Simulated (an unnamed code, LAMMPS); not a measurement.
# Glassy 57SiO2-27Al2O3-16BaO (mol %) (149 atoms): from LDA to hybrid functionals, part 3 of 3

Aim: see how levels and forces of glassy 57SiO2-27Al2O3-16BaO (mol %) (149 atoms) change from semilocal to hybrid functionals, and at what cost.

unnamed code; Kohn-Sham DFT, PBE, PAW (set soft_2), plane waves.

The cell: 25 Si, 24 Al, 7 Ba and 93 O. The quench rate of 25 K/ps far exceeds what a furnace or splat quench reaches. The starting topology of bonds comes from the classical model. The Brillouin zone is sampled at Γ only, in a cell whose shortest periodic width is 12 Å. Spin–orbit coupling is left out.

So far. Step 7 (Functional LDA): Forces differ from the reference by 144 meV/Å r.m.s., 12 % of their size; the pressure by -8.1 GPa and the gap by -0.16 eV. Step 8 (Functional PBEsol): Forces differ from the reference by 43 meV/Å r.m.s., 3.6 % of their size; the pressure by -3.5 GPa and the gap by -0.11 eV.

**9. Other settings**

The meta-GGA r2SCAN uses the kinetic energy density as well as the density and its gradient. Changed here: hamiltonian.dispersion = "d3bjatm", hamiltonian.xc = "r2scan", scf.occupations.method = "fermi_dirac" and scf.occupations.width = 0.15.

This step: Kohn-Sham DFT, r2SCAN+D3(BJ) with three-body term, PAW (set soft_2), plane waves (unnamed code).

The input, input.yaml:

```yaml
crystal:
  lattice:
    - [12.2866, 0.0, 0.0]
    - [0.0, 12.2866, 0.0]
    - [0.0, 0.0, 12.2866]
  atoms:
    [... the 149 atom lines of step 3 ...]
kpoints:
  mp_grid: { grid: [1, 1, 1] }
hamiltonian:
  xc: r2scan
  dispersion: d3bjatm
scf:
  occupations: { method: fermi_dirac, width: 0.15 }
output:
  forces: true
  stress: true
  populations: true
  dos:
    method: { smearing: { sigma: 0.1 } }
    de: 0.1
    projected: { site_lists: { Al: [Al], Ba: [Ba], O: [O], Si: [Si] } }
  eigenvalues: true
```

Started as:

```
$ dft run input.yaml --threads 4 --pin off --max-ram 8192MiB --backend cpu --events-out ev --progress --plain --runs-dir out
```

Numbers of over 12 decimals in the logs are rounded to 6 here.

What it wrote:

```text
band count auto-derived: 560 (N_el = 800.0; filled up to band 400; 549 by the electrons, moments and atoms)
[...]
Crystal: 149 atoms, lattice volume = 1854.792 Å³
Basis set: ecut = 500 eV, 47089 PW (Γ), exchange–correlation on 360×360×360 points (64 copies of the dense FFT grid, shifted against one another)
Bands: 560, of which v1, the nominal top of the filled ones, is band 400 counted from 1 (399 counted from 0)
Symmetry: 1 space group operations
[...]
k-points: 1
[...]
SCF iter   1: F=—  HF=-123785.432591 eV  |F-HF|=—  |Δ(HF+E_count)|=         —  Δρ=8.01e-3  dr2=1.34e0  dr2_τ=1.12e1  ethr=1.77e-3  ⟨swp⟩=8.0  Hψ=2894  notcnv=0  defer=75
[...]
SCF iter   9: F=—  HF=-123789.921985 eV  |F-HF|=—  |Δ(HF+E_count)|=   1.96e-8  Δρ=2.42e-6  dr2=1.03e-7  dr2_τ=1.28e-8  ethr=1.45e-10  ⟨swp⟩=2.0  Hψ=819  notcnv=0  defer=131
SCF iter  10: F=-123789.921985 eV  HF=-123789.921985 eV  |F-HF|=5.82e-10  |Δ(HF+E_count)|=   1.48e-8  Δρ=1.09e-6  dr2=1.98e-8  dr2_τ=2.72e-9  ethr=1.25e-11  ⟨swp⟩=18.0  Hψ=3851  notcnv=0
SCF 1 converged in 10 iterations: F = -123789.921985 eV  dr2 = 1.98e-8
[...]
SCF converged after 10 iterations
Free energy (F): -123789.921985 eV
[...]
Internal energy: -123789.921974 eV  (E = F + TS)
E sigma→0 (E₀):  -123789.921980 eV
Entropy (-TS):   -0.000011 eV (-0.000 meV/atom)
Fermi energy:    7.363736 eV
[...]
Σ components = -123789.921985   (vs F -123789.921985, Δ=0.00e0)
--- Forces (eV/Å), atoms counted from 1 ---
  atom   1  Si    -1.88551439    -1.29444972    -0.85898497
  atom   2  Si    -1.23975989    -1.64989343     0.97872240
  atom   3  Si     1.73343125    -0.89226068     2.72020502
  atom   4  Si     2.29505422     0.83142197     1.64511139
[...]
atom 149  O     -0.69219377    -1.12221587    -0.02952266
  max |Σ_I F_I| component: 1.70e-4 eV/Å
--- Stress (GPa, compression-positive) ---
        1.103098      -0.597582       0.628951
       -0.597618       2.153767       0.655626
        0.628938       0.655624       1.152256
  P = ⅓ Tr σ = 1.4697 GPa (14.697 kbar)
--- Band table (eV) ---
[...]
--- Löwdin populations: 149 sites ---
  site symbol       q [e]
     0     Si      2.2090
     1     Si      2.2233
     2     Si      2.2061
[...]
148      O      6.8184
  spilling = 0.011724 (of n_electrons = 800.000000)
```

Run time: 63 s. Hardware: 4 threads of Intel Xeon Platinum 8488C (Sapphire Rapids), shared host; peak memory 5.5 GiB.

Forces differ from the reference by 132 meV/Å r.m.s., 11 % of their size; the pressure by -5.7 GPa and the gap by +0.61 eV. It took 63 s and 10 cycles; the reference's time can't be set against it, since the two runs asked for unlike analyses.

Runs without a result: functional HSE06 (refused).

**10. All settings compared**

Each row is set against the plane-wave reference (Kohn-Sham DFT, PBE, PAW (set soft_2), plane waves; r.m.s. force component 1.21 eV/Å). Times are for 4 threads of Intel Xeon Platinum 8488C (Sapphire Rapids), shared host. The reference's time includes grids, which some other runs skip.

| run | Δ force, r.m.s. (meV/Å) | share of r.m.s. force (%) | Δ pressure (GPa) | Δ gap (eV) | cycles | time | host memory (GiB) |
| --- | --- | --- | --- | --- | --- | --- | --- |
| reference | - | - | - | - | 9 | 32 s | 3.0 |
| functional HSE06 | 160 | 13.2 | -5.01 | 1.66 | 29 | 9.3 min | 6.3 |
| functional r2SCAN (500 eV) | 132 | 10.9 | -4.90 | 0.614 | 10 | 59 s | 5.5 |
| functional LDA | 144 | 11.9 | -8.13 | -0.164 | 10 | 31 s | 2.8 |
| functional PBEsol | 43.2 | 3.56 | -3.49 | -0.105 | 10 | 32 s | 3.0 |
| hamiltonian.dispersion = "d3bjatm", hamiltonian.xc = "r2scan", scf.occupations.method = "fermi_dirac" and scf.occupations.width = 0.15 | 132 | 10.9 | -5.72 | 0.614 | 10 | 63 s | 5.5 |

**11. What the reference run shows**

With the settings judged, the reference run is read for its physics.

Length of the force by element:

| element | coordination | atoms | mean length of the force (eV/Å) | spread | least | most |
| --- | --- | --- | --- | --- | --- | --- |
| Al | all | 24 | 1.75 | 0.488 | 0.868 | 2.72 |
| Ba | all | 7 | 0.879 | 0.525 | 0.347 | 1.98 |
| O | all | 93 | 1.78 | 0.964 | 0.137 | 5.00 |
| Si | all | 25 | 2.63 | 0.824 | 0.977 | 4.29 |

Löwdin charges by element (they lack the spilled electrons, 0.063 e an atom on average):

| element | coordination | atoms | mean charge (e) | spread | least | most |
| --- | --- | --- | --- | --- | --- | --- |
| Al | all | 24 | 1.33 | 0.0364 | 1.25 | 1.41 |
| Ba | all | 7 | 1.90 | 0.0252 | 1.87 | 1.93 |
| O | all | 93 | -0.846 | 0.0596 | -1.05 | -0.748 |
| Si | all | 25 | 1.72 | 0.0437 | 1.59 | 1.78 |

Density of states as counts of states in windows of 1 eV (from the Fermi level), total and the larger projections:

| from (eV) | to (eV) | total | O p | Si p | Al p | Ba p |
| --- | --- | --- | --- | --- | --- | --- |
| -18 | -17 | 3.9 | 0.0 | 0.2 | 0.3 | 0.0 |
| -17 | -15 | 0.0 | 0.0 | 0.0 | 0.0 | 0.0 |
| -15 | -14 | 0.6 | 0.0 | 0.0 | 0.0 | 0.5 |
| -14 | -13 | 26.4 | 0.7 | 0.1 | 0.2 | 25.0 |
| -13 | -12 | 15.1 | 0.5 | 0.1 | 0.1 | 14.2 |
| -12 | -11 | 7.2 | 4.8 | 0.3 | 0.0 | 0.0 |
| -11 | -10 | 18.4 | 12.6 | 0.9 | 0.3 | 0.1 |
| -10 | -9 | 24.1 | 17.4 | 1.8 | 0.6 | 0.1 |
| -9 | -8 | 42.4 | 32.1 | 4.1 | 1.5 | 0.1 |
| -8 | -7 | 59.2 | 46.5 | 5.3 | 3.4 | 0.1 |
| -7 | -6 | 63.9 | 52.7 | 3.7 | 3.5 | 0.2 |
| -6 | -5 | 88.9 | 78.1 | 2.8 | 3.2 | 0.3 |
| -5 | -4 | 98.0 | 90.4 | 1.7 | 1.8 | 0.3 |
| -4 | -3 | 91.2 | 86.0 | 1.1 | 1.1 | 0.2 |
| -3 | -2 | 59.2 | 56.3 | 0.6 | 0.8 | 0.1 |
| -2 | -1 | 5.4 | 5.1 | 0.1 | 0.0 | 0.0 |
| -1 | 1 | 0.0 | 0.0 | 0.0 | 0.0 | 0.0 |
| 1 | 2 | 2.0 | 0.0 | 0.0 | 0.0 | 0.0 |
| 2 | 3 | 9.9 | 0.6 | 0.7 | 1.0 | 0.0 |
| 3 | 4 | 38.4 | 2.7 | 3.1 | 4.6 | 0.1 |
| 4 | 5 | 42.1 | 3.4 | 4.7 | 5.8 | 0.1 |

The curve was stored every 0.10 eV, coarse against its broadening of 0.08 eV, so these counts are rough.

Between -26 and -18 eV lie 182 more states.

The levels nearest the highest filled one (over half full), pooled over k-points and spins:

| level less the highest filled one (eV) | occupation |
| --- | --- |
| -0.279 | 2 |
| -0.254 | 2 |
| -0.216 | 2 |
| -0.103 | 2 |
| -0.0484 | 2 |
| 0 | 2 |
| 3.67 | 0 |
| 4.46 | 0 |
| 4.51 | 0 |
| 4.73 | 0 |
| 4.80 | 0 |
| 4.86 | 0 |

Valence density in the ab plane at fractional z = 0.043, with atoms of Si and Al and Ba and O within 0.2 Å of it. It is the smooth field of the valence electrons, not physical close to the nuclei.

Values in e/Å³, 13 rows by 16 columns, each cell a mean:
```
0.1 0.6 0.6 0.2 0.0 0.0 0.0 0.0 0.0 0.0 0.1 0.2 0.1 0.1 0.0 0.0
0.1 0.4 0.4 0.1 0.1 0.1 0.0 0.0 0.0 0.1 0.4 1.0 0.4 0.2 0.3 0.1
0.1 0.1 0.1 0.2 0.8 0.7 0.1 0.0 0.1 0.1 0.2 0.3 0.2 1.1 4.4 0.9
0.2 0.3 0.2 0.1 0.5 0.5 0.1 0.0 0.0 0.1 0.2 0.2 0.1 0.3 1.3 0.4
0.6 0.2 0.1 0.0 0.2 0.4 0.1 0.0 0.1 0.2 0.8 0.5 0.1 0.0 0.2 0.7
1.1 0.3 0.0 0.1 1.3 2.4 0.4 0.4 2.1 0.9 0.3 0.3 0.1 0.1 0.6 1.0
0.7 0.2 0.2 0.3 0.5 0.5 0.2 0.6 3.7 1.2 0.3 2.0 2.2 0.2 0.3 0.8
0.1 0.1 0.3 0.3 0.6 1.6 0.5 0.2 0.3 0.1 0.1 1.7 2.4 0.3 0.6 0.9
0.4 0.1 0.1 0.1 0.4 1.3 0.4 0.6 3.8 1.2 0.1 0.2 0.5 0.4 2.6 4.0
0.1 0.4 1.0 0.3 0.1 0.1 0.1 0.4 2.5 0.9 0.2 1.4 2.9 0.5 0.3 0.5
0.3 0.4 1.0 0.4 0.5 1.2 0.3 0.1 0.1 0.1 0.1 0.7 1.1 0.2 0.4 1.1
0.3 0.1 0.1 0.2 0.7 1.8 0.4 0.0 0.1 0.2 0.1 0.1 0.1 0.1 0.8 2.2
0.1 0.1 0.1 0.1 0.1 0.1 0.0 0.0 0.0 0.0 0.0 0.1 0.1 0.1 0.1 0.1
```
Columns run along a (12.3 Å), rows up along b (12.3 Å). Atoms in or near the plane, at fractional coordinates: Si at (0.66, 0.55), Al at (0.03, 0.25), Al at (0.61, 0.19), Ba at (0.98, 0.56), O at (0.90, 0.79), O at (0.53, 0.31), O at (0.53, 0.52), O at (0.75, 0.45), O at (0.94, 0.35).

Electrostatic potential energy in the ab plane at fractional z = 0.043, with atoms of Si and Al and Ba and O within 0.2 Å of it. With pseudopotentials it is smooth inside the atoms' cores, unlike the true potential.

Ten even steps from '0' (-36 eV) to '9' (12 eV), each cell a mean:
```
98755678999999999999999999998899999
98644568899999999999999999888889999
98765678888899999999999976766789999
99888888876678999999999977666777899
99999988643357899999999998878720169
99999998643347899999999999999830269
99999998765568899999999999999997899
88999999988888999999999889999999888
45789999999899999999987678999998643
01588999985368888998852126899986300
01478888873148888522520003789986200
13688874235689887200341014689987421
67899850002789988745887650027998876
99999861004679988899999972026889988
99999987666337988889999998643477436
88899999998658998523799998610153002
55679999999999998200489998632366434
67657789999999999744566784115889875
66665469888999999986566574127999985
66688888766679999986677578889999866
89999998654227999987655689999998413
99999998877669999999888899999999656
99999999999999999999999999999999999
99888889999999999999999999999999999
```
Columns run along a (12.3 Å; values clipped at the 3rd and 97th percentile), rows up along b (12.3 Å). Atoms in or near the plane, at fractional coordinates: Si at (0.66, 0.55), Al at (0.03, 0.25), Al at (0.61, 0.19), Ba at (0.98, 0.56), O at (0.90, 0.79), O at (0.53, 0.31), O at (0.53, 0.52), O at (0.75, 0.45), O at (0.94, 0.35).

Mean Löwdin charges: Al +1.33, Ba +1.90, O -0.85, Si +1.72 e (they miss 1.2 % of the electrons, so they add up to more than the cell's charge).

**12. Local order**

These statistics describe the geometry on which the runs were made.

Density 3.40 g/cm³, 12.45 Å³ an atom.

g(r), total and by pair (bins of 0.2 Å):

| r (Å) | total | O-O | O-Si | O-Al | O-Ba | Si-Si | Si-Al |
| --- | --- | --- | --- | --- | --- | --- | --- |
| 1.50 | 1.03 | 0.00 | 4.92 | 0.00 | 0.00 | 0.00 | 0.00 |
| 1.70 | 2.85 | 0.00 | 7.18 | 6.71 | 0.00 | 0.00 | 0.00 |
| 1.90 | 0.63 | 0.00 | 0.00 | 3.16 | 0.00 | 0.00 | 0.00 |
| 2.10 | 0.10 | 0.00 | 0.07 | 0.44 | 0.00 | 0.00 | 0.00 |
| 2.30 | 0.04 | 0.00 | 0.00 | 0.18 | 0.00 | 0.00 | 0.00 |
| 2.50 | 0.77 | 1.86 | 0.00 | 0.16 | 0.17 | 0.00 | 0.00 |
| 2.70 | 1.52 | 3.45 | 0.09 | 0.14 | 1.84 | 0.00 | 0.00 |
| 2.90 | 1.38 | 2.07 | 0.22 | 0.55 | 2.98 | 1.09 | 2.03 |
| 3.10 | 1.06 | 0.93 | 0.62 | 0.61 | 1.30 | 2.71 | 4.09 |
| 3.30 | 1.06 | 0.83 | 1.07 | 0.88 | 1.13 | 1.34 | 2.29 |
| 3.50 | 0.97 | 0.71 | 1.13 | 1.29 | 0.65 | 0.60 | 0.71 |
| 3.70 | 0.94 | 0.60 | 1.25 | 1.40 | 0.67 | 0.17 | 0.80 |
| 3.90 | 1.08 | 0.53 | 1.67 | 1.62 | 1.03 | 1.10 | 0.73 |
| 4.10 | 1.07 | 0.60 | 1.60 | 1.47 | 0.80 | 0.83 | 0.80 |
| 4.30 | 1.17 | 0.73 | 1.62 | 1.73 | 0.79 | 1.54 | 1.32 |
| 4.50 | 1.00 | 0.99 | 0.88 | 1.03 | 0.79 | 0.93 | 1.29 |
| 4.70 | 0.89 | 1.17 | 0.71 | 0.69 | 1.12 | 0.86 | 0.55 |
| 4.90 | 0.89 | 1.32 | 0.56 | 0.51 | 0.94 | 0.58 | 0.72 |
| 5.10 | 1.03 | 1.48 | 0.44 | 0.74 | 1.31 | 1.56 | 0.80 |
| 5.30 | 1.02 | 1.25 | 0.83 | 0.67 | 1.50 | 1.35 | 0.84 |
| 5.50 | 0.95 | 1.12 | 0.92 | 0.75 | 0.75 | 1.18 | 0.93 |
| 5.70 | 0.95 | 0.90 | 1.07 | 1.03 | 0.70 | 0.80 | 0.99 |
| 5.90 | 1.00 | 0.82 | 1.17 | 1.06 | 0.82 | 0.89 | 1.66 |

Bonds by pair of elements; cutoffs follow the first minimum of g(r), held within bounds set by covalent radii, and pairs that aren't listed don't count as bonded:

| pair A-B | cutoff (Å) | bonds | mean length (Å) | spread (Å) | shortest (Å) | B about A | A about B |
| --- | --- | --- | --- | --- | --- | --- | --- |
| O-Si | 2.02 | 100 | 1.62 | 0.055 | 1.51 | 1.07 | 4 |
| O-Al | 2.33 | 100 | 1.79 | 0.123 | 1.62 | 1.07 | 4.17 |
| O-Ba | 3.29 | 49 | 2.91 | 0.167 | 2.6 | 0.527 | 7 |

The cutoff for O-Ba falls short of the minimum of g(r), so counts run low and odd coordinations can be artefacts.

How many atoms have how many bonded neighbours:

| element | mean | 2 | 3 | 4 | 5 | 6 | 7 | 8 | 9 |
| --- | --- | --- | --- | --- | --- | --- | --- | --- | --- |
| Al | 4.17 | 0 | 0 | 20 | 4 | 0 | 0 | 0 | 0 |
| Ba | 7 | 0 | 0 | 0 | 1 | 1 | 3 | 1 | 1 |
| O | 2.68 | 39 | 45 | 9 | 0 | 0 | 0 | 0 | 0 |
| Si | 4 | 0 | 0 | 25 | 0 | 0 | 0 | 0 | 0 |

Oxygen atoms by the number of network formers (Si, P, Ge, B, Al, As, Ga) bound to them:

| network formers bound to O | O atoms | per cent |
| --- | --- | --- |
| 0 | 0 | 0 |
| 1 | 7 | 7.5 |
| 2 | 65 | 69.9 |
| 3 | 21 | 22.6 |

Network units: each former by its oxygen neighbours and how many of them bridge to another former:

| former | O neighbours | bridging O | atoms |
| --- | --- | --- | --- |
| Si | 4 | 3 | 7 |
| Si | 4 | 4 | 18 |
| Al | 4 | 4 | 20 |
| Al | 5 | 5 | 4 |

Rings of the network by King's shortest-path rule, up to 12 atoms, one path for each pair of neighbours; H, halogens, alkali and alkaline-earth atoms are left out, and the last column divides by all other atoms, bonded or not:

| ring size (atoms) | rings | per network atom |
| --- | --- | --- |
| 4 | 2 | 0.014 |
| 6 | 13 | 0.092 |
| 8 | 29 | 0.204 |
| 10 | 36 | 0.254 |
| 12 | 37 | 0.261 |

For some of the pairs, g(r) has its first main peak near 2.7 Å (O-O), 1.6 Å (O-Si), 1.8 Å (O-Al), 2.9 Å (O-Ba), 3.1 Å (Si-Si) and 3.1 Å (Si-Al). 70 % of the oxygens bridge two formers (Si and Al) and 8 % are non-bridging; 23 % join three. The commonest Si unit has 4 oxygens, 4 of them shared with other formers (18 of 25 atoms). Rings of 12 atoms are the most common (32 % of those counted); sizes run from 4 to 12, where the search stops.

A closer look about O89, which bears the longest force: 12 atoms, nearest first, numbered in the order of the input, with positions taken from that point.

| atom | x | y | z | distance (Å) | bonds | Löwdin charge (e) | Fx | Fy | Fz (eV/Å) |
| --- | --- | --- | --- | --- | --- | --- | --- | --- | --- |
| O89 | 0.00 | 0.00 | 0.00 | 0.00 | 3 | -0.97 | -4.38 | 1.14 | 2.13 |
| Si9 | 1.32 | -0.60 | -0.43 | 1.51 | 4 | 1.66 | 2.21 | -1.34 | -2.37 |
| O108 | 2.55 | 0.18 | 0.17 | 2.56 | 2 | -0.83 | 1.49 | 0.45 | 0.84 |
| O59 | 1.53 | -0.30 | -2.12 | 2.63 | 3 | -0.85 | 0.26 | -0.76 | -0.72 |
| O99 | 1.42 | -2.27 | -0.17 | 2.68 | 2 | -0.79 | -0.13 | -1.09 | -0.29 |
| Ba53 | -0.50 | -1.17 | 2.40 | 2.72 | 7 | 1.87 | 1.09 | -0.33 | 0.01 |
| Ba50 | -2.78 | 0.75 | 0.63 | 2.94 | 7 | 1.88 | -0.55 | 0.40 | -1.86 |
| O125 | 1.08 | 2.27 | -1.77 | 3.07 | 3 | -0.80 | -0.89 | 0.61 | -0.50 |
| Al37 | 0.94 | 2.99 | -0.20 | 3.14 | 4 | 1.41 | 0.75 | 0.87 | 0.85 |
| Si3 | 1.12 | 1.11 | -2.93 | 3.33 | 4 | 1.73 | 1.78 | -0.92 | 2.63 |
| O113 | -0.98 | -1.53 | -2.83 | 3.36 | 3 | -0.83 | 0.37 | -0.22 | 0.15 |
| O97 | -0.13 | 3.25 | 1.10 | 3.44 | 2 | -0.82 | 0.60 | -0.47 | -0.62 |

The column of bonds counts only the pairs O-Si within 2.02 Å, O-Al within 2.33 Å, O-Ba within 3.29 Å; other neighbours, such as metal atoms beside each other in a compound, aren't counted, and periodic images can show an atom twice.

**13. Outcome**

```
free energy per atom                             : -828.1050 eV/atom
pressure                                         : 7.189 GPa
r.m.s. force component                           : 1.214 eV/Å
gap (highest filled to lowest empty level) : 3.668 eV
wall time of the 6 DFT runs                      : 13 min
```

In order of size, the gap is 3.50 eV (LDA), 3.56 eV (PBEsol), 3.67 eV (PBE), 4.28 eV (r2SCAN) and 5.33 eV (HSE06). Among the changes of functional, dispersion, potentials or spin set against this reference that can be judged, functional HSE06 moves the forces most, by 160 meV/Å r.m.s. (13 %). Left aside here: hamiltonian.dispersion = "d3bjatm", hamiltonian.xc = "r2scan", scf.occupations.method = "fermi_dirac" and scf.occupations.width = 0.15 (132 meV/Å). The gap changes by +1.66 eV with HSE06 (besides, the exchange-correlation grid changes).

Filled and empty levels are parted by 3.67 eV (at Γ alone); a semilocal functional tends to put such gaps too low. In a disordered cell it changes from sample to sample, and tail or defect levels can set it. 70 % of the oxygens bridge two formers (Si and Al) and 8 % are non-bridging; 23 % join three.

What to keep in mind: The force components of 1.2 eV/Å r.m.s. come partly from thermal motion and partly from the difference between the classical potential and DFT. The pressure of 7.2 GPa is that of one thermal frame, in which the classical model's bond lengths enter as well as the volume, without the kinetic term.

[Logs are printed without paths, hosts, clocks, repeated set-up lines and the standing remarks that a program may print on its own settings, such as how far it seeks lower states.]

[Hosts, paths, dates, database ids (printed as entryN), source tags and the programs' standing remarks are cut or masked in the printed files.]
